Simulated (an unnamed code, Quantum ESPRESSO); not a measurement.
# Band line-up of the CdS/Ge(110) superlattice, 5 + 5 layers, a = 5.733 Å, part 2 of 7

How do the band edges meet in the CdS/Ge(110) superlattice, 5 + 5 layers, a = 5.733 Å?

Quantum ESPRESSO 7.5; plane-wave DFT, LDA, GBRV ultrasoft pseudopotentials; cross-check by the unnamed code with PAW datasets.

So far. Step 3 (Ground state of bulk CdS): The run needed 8 iterations to bring the estimated error under 1e-07 Ry.

## (4) Band structure of bulk CdS

The density is frozen and the levels are solved along a path.

File a.bands.in:

```
&control
  prefix = 'a.bands'
  outdir = './out'
  pseudo_dir = './pseudo'
  calculation = 'bands'
/
&system
  ibrav = 0
  nat = 4
  ntyp = 2
  ecutwfc = 40
  ecutrho = 200
  occupations = 'smearing'
  smearing = 'fd'
  degauss = 0.002
  nbnd = 26
/
&electrons
  conv_thr = 1e-07
  mixing_beta = 0.5
  electron_maxstep = 120
/
ATOMIC_SPECIES
  Cd  112.4140  cd_lda_v1.uspp.F.UPF
  S   32.0600  s_lda_v1.4.uspp.F.UPF
CELL_PARAMETERS angstrom
  5.73300000000000 0.00000000000000 0.00000000000000
  0.00000000000000 4.05384317654248 0.00000000000000
  0.00000000000000 0.00000000000000 4.05384317654248
ATOMIC_POSITIONS crystal
  Cd  0.000000000000 0.000000000000 0.000000000000
  S   0.250000000000 0.500000000000 0.000000000000
  Cd  0.500000000000 0.500000000000 0.500000000000
  S   0.750000000000 0.000000000000 0.500000000000
K_POINTS crystal_b
6
  0.0000000000 0.0000000000 0.0000000000 20
  1.0000000000 0.0000000000 0.0000000000 1
  0.0000000000 0.0000000000 0.0000000000 20
  0.5000000000 0.0000000000 0.5000000000 1
  0.0000000000 0.0000000000 0.0000000000 20
  0.0000000000 0.5000000000 0.5000000000 1
```

The run is started by

```sh
cp -r out/a.save out/a.bands.save
cp out/a.xml out/a.bands.xml
OMP_NUM_THREADS=1 mpirun -n 4 pw.x -nk 4 -in a.bands.in > a.bands.out
```

Log:

```text
[banner, memory and clock lines left out]
Program PWSCF v.7.5 starts

          URL

     Atomic positions and unit cell read from directory:
     ./out/a.bands.save/

     Found identity + ( -0.5000 -0.5000 -0.5000) symmetry
     This is a supercell, fractional translations are disabled
     Message from routine setup:
     using ibrav=0 with symmetry is DISCOURAGED, use correct ibrav instead

     G-vector sticks info

     bravais-lattice index     =            0
     lattice parameter (alat)  =      10.8338  a.u.
     unit-cell volume          =     635.7882 (a.u.)^3
     number of atoms/cell      =            4
     number of atomic types    =            2
     number of electrons       =        36.00
     number of Kohn-Sham states=           26
     kinetic-energy cutoff     =      40.0000  Ry
     charge density cutoff     =     200.0000  Ry
     Exchange-correlation=  SLA  PZ   NOGX NOGC
                           (   1   1   0   0   0   0   0)

     celldm(1)=  10.833800  celldm(2)=   0.000000  celldm(3)=   0.000000
     celldm(4)=   0.000000  celldm(5)=   0.000000  celldm(6)=   0.000000

     crystal axes: (cart. coord. in units of alat)
               a(1) = (   1.000000   0.000000   0.000000 )
               a(2) = (   0.000000   0.707107   0.000000 )
               a(3) = (   0.000000   0.000000   0.707107 )

     reciprocal axes: (cart. coord. in units 2 pi/alat)
               b(1) = (  1.000000  0.000000  0.000000 )
               b(2) = (  0.000000  1.414214  0.000000 )
               b(3) = (  0.000000  0.000000  1.414214 )

     PseudoPot. # 1 for Cd read from file:
     ./pseudo/cd_lda_v1.uspp.F.UPF
     Pseudo is Ultrasoft + core correction, Zval = 12.0
     Generated by new atomic code, or converted to UPF format
     Using radial grid of  889 points,  6 beta functions with:
                l(1) =   0
                l(2) =   0
                l(3) =   1
                l(4) =   1
                l(5) =   2
                l(6) =   2
     Q(r) pseudized with  6 coefficients,  rinner =    1.000   1.000   1.000
                                                       1.000   1.000

     PseudoPot. # 2 for S  read from file:
     ./pseudo/s_lda_v1.4.uspp.F.UPF
     Pseudo is Ultrasoft + core correction, Zval =  6.0
     Generated by new atomic code, or converted to UPF format
     Using radial grid of  907 points,  6 beta functions with:
                l(1) =   0
                l(2) =   0
                l(3) =   1
                l(4) =   1
                l(5) =   2
                l(6) =   2
     Q(r) pseudized with  8 coefficients,  rinner =    1.300   1.300   1.300
                                                       1.300   1.300

     atomic species   valence    mass     pseudopotential
     Cd               12.00   112.41400     Cd( 1.00)
     S                 6.00    32.06000     S ( 1.00)

      8 Sym. Ops. (no inversion) found

   Cartesian axes

     site n.     atom                  positions (alat units)
         1        Cd     tau(   1) = (   0.0000000   0.0000000   0.0000000  )
         2        S      tau(   2) = (   0.2500000   0.3535534   0.0000000  )
         3        Cd     tau(   3) = (   0.5000000   0.3535534   0.3535534  )
         4        S      tau(   4) = (   0.7500000   0.0000000   0.3535534  )

     number of k points=    63  Fermi-Dirac smearing, width (Ry)=  0.0020
                       cart. coord. in units 2pi/alat
        k(    1) = (   0.0000000   0.0000000   0.0000000), wk =   0.0317460
        k(    2) = (   0.0500000   0.0000000   0.0000000), wk =   0.0317460
        k(    3) = (   0.1000000   0.0000000   0.0000000), wk =   0.0317460
        k(    4) = (   0.1500000   0.0000000   0.0000000), wk =   0.0317460
        k(    5) = (   0.2000000   0.0000000   0.0000000), wk =   0.0317460
        k(    6) = (   0.2500000   0.0000000   0.0000000), wk =   0.0317460
        k(    7) = (   0.3000000   0.0000000   0.0000000), wk =   0.0317460
        k(    8) = (   0.3500000   0.0000000   0.0000000), wk =   0.0317460
        k(    9) = (   0.4000000   0.0000000   0.0000000), wk =   0.0317460
        k(   10) = (   0.4500000   0.0000000   0.0000000), wk =   0.0317460
        k(   11) = (   0.5000000   0.0000000   0.0000000), wk =   0.0317460
        k(   12) = (   0.5500000   0.0000000   0.0000000), wk =   0.0317460
        k(   13) = (   0.6000000   0.0000000   0.0000000), wk =   0.0317460
        k(   14) = (   0.6500000   0.0000000   0.0000000), wk =   0.0317460
        k(   15) = (   0.7000000   0.0000000   0.0000000), wk =   0.0317460
        k(   16) = (   0.7500000   0.0000000   0.0000000), wk =   0.0317460
        k(   17) = (   0.8000000   0.0000000   0.0000000), wk =   0.0317460
        k(   18) = (   0.8500000   0.0000000   0.0000000), wk =   0.0317460
        k(   19) = (   0.9000000   0.0000000   0.0000000), wk =   0.0317460
        k(   20) = (   0.9500000   0.0000000   0.0000000), wk =   0.0317460
        k(   21) = (   1.0000000   0.0000000   0.0000000), wk =   0.0317460
        k(   22) = (   0.0000000   0.0000000   0.0000000), wk =   0.0317460
        k(   23) = (   0.0250000   0.0000000   0.0353553), wk =   0.0317460
        k(   24) = (   0.0500000   0.0000000   0.0707107), wk =   0.0317460
        k(   25) = (   0.0750000   0.0000000   0.1060660), wk =   0.0317460
        k(   26) = (   0.1000000   0.0000000   0.1414214), wk =   0.0317460
        k(   27) = (   0.1250000   0.0000000   0.1767767), wk =   0.0317460
        k(   28) = (   0.1500000   0.0000000   0.2121320), wk =   0.0317460
        k(   29) = (   0.1750000   0.0000000   0.2474874), wk =   0.0317460
        k(   30) = (   0.2000000   0.0000000   0.2828427), wk =   0.0317460
        k(   31) = (   0.2250000   0.0000000   0.3181981), wk =   0.0317460
        k(   32) = (   0.2500000   0.0000000   0.3535534), wk =   0.0317460
        k(   33) = (   0.2750000   0.0000000   0.3889087), wk =   0.0317460
        k(   34) = (   0.3000000   0.0000000   0.4242641), wk =   0.0317460
        k(   35) = (   0.3250000   0.0000000   0.4596194), wk =   0.0317460
        k(   36) = (   0.3500000   0.0000000   0.4949747), wk =   0.0317460
        k(   37) = (   0.3750000   0.0000000   0.5303301), wk =   0.0317460
        k(   38) = (   0.4000000   0.0000000   0.5656854), wk =   0.0317460
        k(   39) = (   0.4250000   0.0000000   0.6010408), wk =   0.0317460
        k(   40) = (   0.4500000   0.0000000   0.6363961), wk =   0.0317460
        k(   41) = (   0.4750000   0.0000000   0.6717514), wk =   0.0317460
        k(   42) = (   0.5000000   0.0000000   0.7071068), wk =   0.0317460
        k(   43) = (   0.0000000   0.0000000   0.0000000), wk =   0.0317460
[...]
13.2515  13.5512

          k = 0.4000 0.0000 0.5657 (  2723 PWs)   bands (ev):

    -6.2403  -6.1776  -1.7915  -1.7915  -1.7760  -1.7574  -1.3504  -1.3258
    -1.3258  -1.3121  -1.1679  -0.9256   1.2936   1.6439   4.8026   5.0421
     5.2543   5.2544   8.8467   9.2852  12.2765  12.8876  12.8876  13.0555
    13.1100  13.5650

          k = 0.4250 0.0000 0.6010 (  2739 PWs)   bands (ev):

    -6.2194  -6.1837  -1.7879  -1.7879  -1.7793  -1.7686  -1.3353  -1.3213
    -1.3213  -1.3133  -1.0775  -0.9276   1.2356   1.4458   4.9535   5.1004
     5.2219   5.2220   8.8462   9.1087  12.4643  12.8723  12.8723  12.9972
    13.1921  13.5426

          k = 0.4500 0.0000 0.6364 (  2730 PWs)   bands (ev):

    -6.2042  -6.1882  -1.7853  -1.7853  -1.7816  -1.7768  -1.3241  -1.3177
    -1.3177  -1.3141  -1.0010  -0.9289   1.1927   1.2914   5.0738   5.1437
     5.1984   5.1984   8.8444   8.9667  12.6429  12.8597  12.8597  12.9152
    13.2962  13.4876

          k = 0.4750 0.0000 0.6718 (  2732 PWs)   bands (ev):

    -6.1949  -6.1909  -1.7839  -1.7839  -1.7829  -1.7817  -1.3171  -1.3155
    -1.3154  -1.3145  -0.9487  -0.9298   1.1664   1.1920   5.1520   5.1703
     5.1840   5.1841   8.8428   8.8743  12.7874  12.8515  12.8515  12.8654
    13.3614  13.4192

          k = 0.5000 0.0000 0.7071 (  2760 PWs)   bands (ev):

    -6.1918  -6.1918  -1.7836  -1.7835  -1.7834  -1.7834  -1.3149  -1.3149
    -1.3146  -1.3146  -0.9301  -0.9300   1.1575   1.1575   5.1792   5.1792
     5.1792   5.1793   8.8421   8.8422  12.8487  12.8487  12.8487  12.8487
    13.3835  13.3835

          k = 0.0000 0.0000 0.0000 (  2725 PWs)   bands (ev):

    -6.6984  -6.0355  -1.9218  -1.9218  -1.9218  -1.7049  -1.5122  -1.5122
    -1.3594  -1.3594  -1.2551  -0.8654   1.7215   3.9012   3.9012   6.0437
     6.0438   6.0438   6.9794   9.2576  10.2333  12.3216  12.3216  12.3217
    15.1629  16.8521

          k = 0.0000 0.0354 0.0354 (  2725 PWs)   bands (ev):

    -6.6943  -6.0356  -1.9205  -1.9198  -1.9197  -1.7038  -1.5158  -1.5109
    -1.3603  -1.3587  -1.2564  -0.8589   1.7219   3.8886   3.8931   5.9485
     6.0270   6.0271   7.0798   9.2910  10.2575  12.2859  12.3425  12.3425
    15.1347  16.6976

          k = 0.0000 0.0707 0.0707 (  2725 PWs)   bands (ev):

    -6.6821  -6.0357  -1.9162  -1.9136  -1.9136  -1.7005  -1.5259  -1.5072
    -1.3631  -1.3568  -1.2603  -0.8405   1.7230   3.8523   3.8699   5.7328
     5.9778   5.9779   7.3106   9.3897  10.3288  12.1838  12.4043  12.4043
    15.0529  16.3369

          k = 0.0000 0.1061 0.1061 (  2723 PWs)   bands (ev):

    -6.6622  -6.0359  -1.9090  -1.9033  -1.9033  -1.6956  -1.5408  -1.5009
    -1.3674  -1.3538  -1.2668  -0.8125   1.7247   3.7968   3.8340   5.4738
     5.8986   5.8986   7.5929   9.5488  10.4430  12.0283  12.5050  12.5050
    14.9244  15.8877

          k = 0.0000 0.1414 0.1414 (  2729 PWs)   bands (ev):

    -6.6349  -6.0362  -1.8984  -1.8891  -1.8891  -1.6898  -1.5583  -1.4919
    -1.3732  -1.3496  -1.2760  -0.7784   1.7270   3.7286   3.7895   5.2007
     5.7931   5.7932   7.8950   9.7613  10.5933  11.8357  12.6416  12.6416
    14.7591  15.4024

          k = 0.0000 0.1768 0.1768 (  2713 PWs)   bands (ev):

    -6.6009  -6.0366  -1.8842  -1.8710  -1.8710  -1.6835  -1.5763  -1.4800
    -1.3797  -1.3443  -1.2875  -0.7417   1.7297   3.6550   3.7410   4.9237
     5.6661   5.6661   8.2029  10.0184  10.7707  11.6210  12.8106  12.8107
    14.5684  14.9070

          k = 0.0000 0.2121 0.2121 (  2725 PWs)   bands (ev):

    -6.5611  -6.0369  -1.8661  -1.8497  -1.8497  -1.6777  -1.5929  -1.4655
    -1.3866  -1.3382  -1.3012  -0.7059   1.7324   3.5831   3.6933   4.6466
     5.5223   5.5223   8.5074  10.3090  10.9628  11.3969  13.0085  13.0085
    14.3653  14.4189

          k = 0.0000 0.2475 0.2475 (  2719 PWs)   bands (ev):

    -6.5163  -6.0372  -1.8439  -1.8252  -1.8252  -1.6727  -1.6070  -1.4489
    -1.3927  -1.3312  -1.3170  -0.6741   1.7350   3.5196   3.6510   4.3709
     5.3666   5.3667   8.7998  10.6181  11.1539  11.1740  13.2318  13.2319
    13.9556  14.1662

          k = 0.0000 0.2828 0.2828 (  2709 PWs)   bands (ev):

    -6.4678  -6.0374  -1.8180  -1.7979  -1.7979  -1.6689  -1.6176  -1.4312
    -1.3965  -1.3337  -1.3236  -0.6493   1.7371   3.4700   3.6177   4.0974
     5.2037   5.2038   9.0699  10.9205  10.9610  11.3226  13.4776  13.4777
    13.5430  13.9920

          k = 0.0000 0.3182 0.3182 (  2713 PWs)   bands (ev):

    -6.4167  -6.0376  -1.7896  -1.7684  -1.7684  -1.6666  -1.6243  -1.4148
    -1.3959  -1.3492  -1.3157  -0.6334   1.7384   3.4386   3.5966   3.8266
     5.0379   5.0379   9.3048  10.7669  11.1666  11.4421  13.2310  13.7434
    13.7434  13.8694

          k = 0.0000 0.3536 0.3536 (  2703 PWs)   bands (ev):

    -6.3644  -6.0376  -1.7606  -1.7373  -1.7373  -1.6658  -1.6265  -1.4068
    -1.3878  -1.3569  -1.3075  -0.6279   1.7389   3.4278   3.5591   3.5893
     4.8730   4.8730   9.4885  10.6019  11.2685  11.4859  13.1071  13.8246
    14.0268  14.0268

          k = 0.0000 0.3889 0.3889 (  2709 PWs)   bands (ev):

    -6.3122  -6.0376  -1.7343  -1.7052  -1.7052  -1.6666  -1.6243  -1.4148
    -1.3681  -1.3492  -1.2993  -0.6334   1.7385   3.2960   3.4386   3.5966
     4.7125   4.7126   9.6030  10.4784  11.1666  11.4421  13.2310  13.8694
    14.1779  14.3258

          k = 0.0000 0.4243 0.4243 (  2713 PWs)   bands (ev):

    -6.2615  -6.0374  -1.7139  -1.6729  -1.6728  -1.6689  -1.6176  -1.4312
    -1.3338  -1.3334  -1.2913  -0.6493   1.7371   3.0388   3.4700   3.6177
     4.5597   4.5598   9.6383  10.4037  10.9206  11.3226  13.5430  13.9920
    14.1667  14.6386

          k = 0.0000 0.4596 0.4596 (  2707 PWs)   bands (ev):

    -6.2134  -6.0372  -1.7010  -1.6727  -1.6411  -1.6411  -1.6070  -1.4489
    -1.3170  -1.2837  -1.2826  -0.6741   1.7350   2.7900   3.5196   3.6509
     4.4175   4.4176   9.6079  10.3666  10.6181  11.1539  13.9556  14.1662
    14.2294  14.9627

          k = 0.0000 0.4950 0.4950 (  2717 PWs)   bands (ev):

    -6.1694  -6.0369  -1.6952  -1.6776  -1.6111  -1.6111  -1.5929  -1.4655
    -1.3012  -1.2767  -1.2172  -0.7059   1.7324   2.5528   3.5831   3.6933
     4.2884   4.2885   9.5423  10.3090  10.3443  10.9628  14.3524  14.3653
    14.4189  15.2954

          k = 0.0000 0.5303 0.5303 (  2717 PWs)   bands (ev):

    -6.1303  -6.0366  -1.6943  -1.6835  -1.5834  -1.5834  -1.5763  -1.4800
    -1.2875  -1.2705  -1.1418  -0.7417   1.7297   2.3318   3.6550   3.7410
     4.1749   4.1749   9.4669  10.0184  10.3223  10.7706  14.5166  14.5684
    14.9070  15.6324

          k = 0.0000 0.5657 0.5657 (  2717 PWs)   bands (ev):

    -6.0971  -6.0362  -1.6962  -1.6897  -1.5592  -1.5592  -1.5583  -1.4919
    -1.2760  -1.2651  -1.0626  -0.7784   1.7271   2.1331   3.7286   3.7894
     4.0789   4.0790   9.3961   9.7613  10.2977  10.5933  14.6996  14.7592
    15.4024  15.9666

          k = 0.0000 0.6010 0.6010 (  2695 PWs)   bands (ev):

    -6.0705  -6.0359  -1.6992  -1.6956  -1.5408  -1.5391  -1.5391  -1.5009
    -1.2668  -1.2608  -0.9869  -0.8125   1.7248   1.9640   3.7968   3.8339
     4.0023   4.0023   9.3371   9.5488  10.2729  10.4430  14.8776  14.9245
    15.8877  16.2859

          k = 0.0000 0.6364 0.6364 (  2705 PWs)   bands (ev):

    -6.0512  -6.0357  -1.7021  -1.7005  -1.5259  -1.5243  -1.5243  -1.5072
    -1.2603  -1.2576  -0.9234  -0.8405   1.7230   1.8334   3.8523   3.8698
     3.9465   3.9465   9.2934   9.3897  10.2520  10.3288  15.0274  15.0529
    16.3369  16.5680

          k = 0.0000 0.6718 0.6718 (  2720 PWs)   bands (ev):

    -6.0394  -6.0356  -1.7041  -1.7037  -1.5158  -1.5152  -1.5152  -1.5109
    -1.2564  -1.2557  -0.8806  -0.8589   1.7219   1.7502   3.8886   3.8931
     3.9125   3.9126   9.2666   9.2910  10.2382  10.2575  15.1276  15.1348
    16.6976  16.7740

          k = 0.0000 0.7071 0.7071 (  2724 PWs)   bands (ev):

    -6.0355  -6.0355  -1.7049  -1.7048  -1.5123  -1.5122  -1.5122  -1.5120
    -1.2552  -1.2550  -0.8654  -0.8654   1.7215   1.7216   3.9012   3.9012
     3.9012   3.9012   9.2576   9.2576  10.2333  10.2333  15.1629  15.1629
    16.8520  16.8521

     XML data file, pseudopotentials, collected wavefunctions

```

Numbers from this step:

| Property | Result |
| --- | --- |
| valence top, on the run's zero | 6.044 eV |
| conduction bottom, on the run's zero | 6.979 eV |
| gap by band count | 0.9356 eV |

Band numbers count within the set of bands kept for display; the cell holds two formula units, so the X point along 001 folds onto the zone centre. Electronic bands along the path, in eV, zero at the Fermi level, which the smearing puts inside the gap; v1 is the highest filled band, c1 the lowest empty one:

| point | v4 | v3 | v2 | v1 | c1 | c2 | c3 | c4 |
| --- | --- | --- | --- | --- | --- | --- | --- | --- |
| L | -1.35 | -1.35 | -1.35 | -1.35 | 2.31 | 2.31 | 6.32 | 6.32 |
| halfway | -2.71 | -2.02 | -0.94 | -0.94 | 2.12 | 3.53 | 4.87 | 5.60 |
| Γ | -2.63 | -0.48 | -0.48 | -0.48 | 0.45 | 2.73 | 3.71 | 5.79 |
| halfway | -2.97 | -2.94 | -1.66 | -1.66 | 2.96 | 4.07 | 4.74 | 4.96 |
| X | -2.63 | -2.63 | -2.63 | -2.63 | 2.73 | 2.73 | 3.71 | 3.71 |

## (5) Potential by pp.x of bulk CdS

plot_num = 11 writes the bare and Hartree potential, whose mean serves as the common reference.

File a.pot.in:

```
&inputpp
  prefix = 'a'
  outdir = './out'
  filplot = 'a.pot.dat'
  plot_num = 11
/
```

The run is started by

```sh
OMP_NUM_THREADS=1 mpirun -n 4 pp.x -in a.pot.in > a.pot.out
```

Log:

```text
[banner, memory and clock lines left out]
Program POST-PROC v.7.5 starts

          URL

     ./out/a.save/

     IMPORTANT: XC functional enforced from input :
     Exchange-correlation= PZ
                           (   1   1   0   0   0   0   0)
     Any further DFT definition will be discarded
     Please, verify this is what you really want

     Check: negative core charge=   -0.000001

     negative rho (up, down):  3.860E-02 0.000E+00

     Calling punch_plot, plot_num =  11
     Writing data to file  a.pot.dat
     Message from routine chdens:
     namelist plot not found or invalid, exiting
```

Electrostatic potential energy of an electron; zero at the Fermi level, which the smearing puts inside the gap. The potential energy, planar mean by z:

| z (Å) | potential energy, planar mean (eV) |
| --- | --- |
| 0.00 | -7.90 |
| 0.11 | -7.59 |
| 0.23 | -6.72 |
| 0.34 | -5.41 |
| 0.45 | -3.84 |
| 0.56 | -2.24 |
| 0.68 | -0.829 |
| 0.79 | 0.256 |
| 0.90 | 0.955 |
| 1.01 | 1.20 |
| 1.13 | 0.955 |
| 1.24 | 0.256 |
| 1.35 | -0.829 |
| 1.46 | -2.24 |
| 1.58 | -3.84 |
| 1.69 | -5.41 |
| 1.80 | -6.72 |
| 1.91 | -7.59 |
| 2.03 | -7.90 |
| 2.14 | -7.59 |
| 2.25 | -6.72 |
| 2.36 | -5.41 |
| 2.48 | -3.84 |
| 2.59 | -2.24 |
| 2.70 | -0.829 |
| 2.82 | 0.256 |
| 2.93 | 0.955 |
| 3.04 | 1.20 |
| 3.15 | 0.955 |
| 3.27 | 0.256 |
| 3.38 | -0.829 |
| 3.49 | -2.24 |
| 3.60 | -3.84 |
| 3.72 | -5.41 |
| 3.83 | -6.72 |
| 3.94 | -7.59 |

## (6) Macroscopic average of bulk CdS

average.x takes the planar mean and smooths it over a window of one repeat.

File a.avg.in:

```
1
a.pot.dat
1.0
40
3
7.6606533558
```

The run is started by

```sh
OMP_NUM_THREADS=1 average.x < a.avg.in > a.avg.out
```

Log:

```text
[banner, memory and clock lines left out]
Program AVERAGE v.7.5 starts

          URL

     Reading header from file  a.pot.dat
     Reading data from file  a.pot.dat
     Output written to file avg.dat

[...]
```

Numbers from this step:

| Property | Result |
| --- | --- |
| average.x's running mean over the crystal, on the run's own zero | 3.331 eV |
| mean potential by an exact Fourier window over the crystal, on the run's own zero | 3.331 eV |

Electrostatic potential energy of an electron; zero at the Fermi level, which the smearing puts inside the gap; window 4.0538 Å. The potential energy, running mean stays at -3.20 eV for z from 0 to 3.95 Å.

(Part 2 of 7 ends here.)

[Logs are printed without paths, hosts, clocks, repeated set-up lines and the standing remarks that a program may print on its own settings, such as how far it seeks lower states.]

[Hosts, paths, dates, database ids (printed as entryN), source tags and the programs' standing remarks are cut or masked in the printed files.]

[Maps of the electrostatic potential energy from the unnamed code leave out the sawtooth potential of an applied field or a dipole correction, so their vacuum need not be flat; planar profiles and work functions include it.]
